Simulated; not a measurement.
**The antimonene bilayer (AB) between two gates**

The cell holds 4 atoms: 4 Sb. Cell: a = 4.193 Å, b = 4.193 Å, c = 41.787 Å, α = 90.0°, β = 90.0°, γ = 120.0°. Regions: layer 1: antimonene, 2 atoms (2 Sb); layer 2: antimonene, 2 atoms (2 Sb). Vacuum lies along c.

* method: plane-wave DFT, PBE-D3(BJ), built-in PAW (and 1 further level or step)
* program: unnamed code
* settings of one run: cutoff 420 eV, 42×42×1 k-mesh, Fermi-Dirac occupations, smearing width 0.02585 eV, 2 layers, stack antimonene bilayer (AB), gates two, opposite, displacement field 0, PAW set soft 2, distance from the layer to a gate 5 Å
* cost: 9 runs, 29 min in all on 4 threads of Arm Neoverse V1, shared host (the runs of this entry)
* notes: The program’s warnings: xc potential rough in thin density. Spin-orbit coupling is left out, which matters for the bands of elements this heavy.
* gap with uncharged gates: 0.137 eV
* electrostatic distance between the gates: 7.38 Å
* geometric distance between the gates: 15.5 Å
* gap at 3.62 V/nm: 0.137 eV

The gap goes from 0.14 to 0.14 eV at 3.6 V/nm. The layers screen the field: the voltage is that of a vacuum gap 8.1 Å narrower than the real distance.

[Hosts, paths, dates, database ids (printed as entryN), source tags and the programs' standing remarks are cut or masked in the printed files.]

[Maps of the electrostatic potential energy from the program leave out the sawtooth potential of an applied field or a dipole correction, so their vacuum need not be flat; planar profiles and work functions include it.]
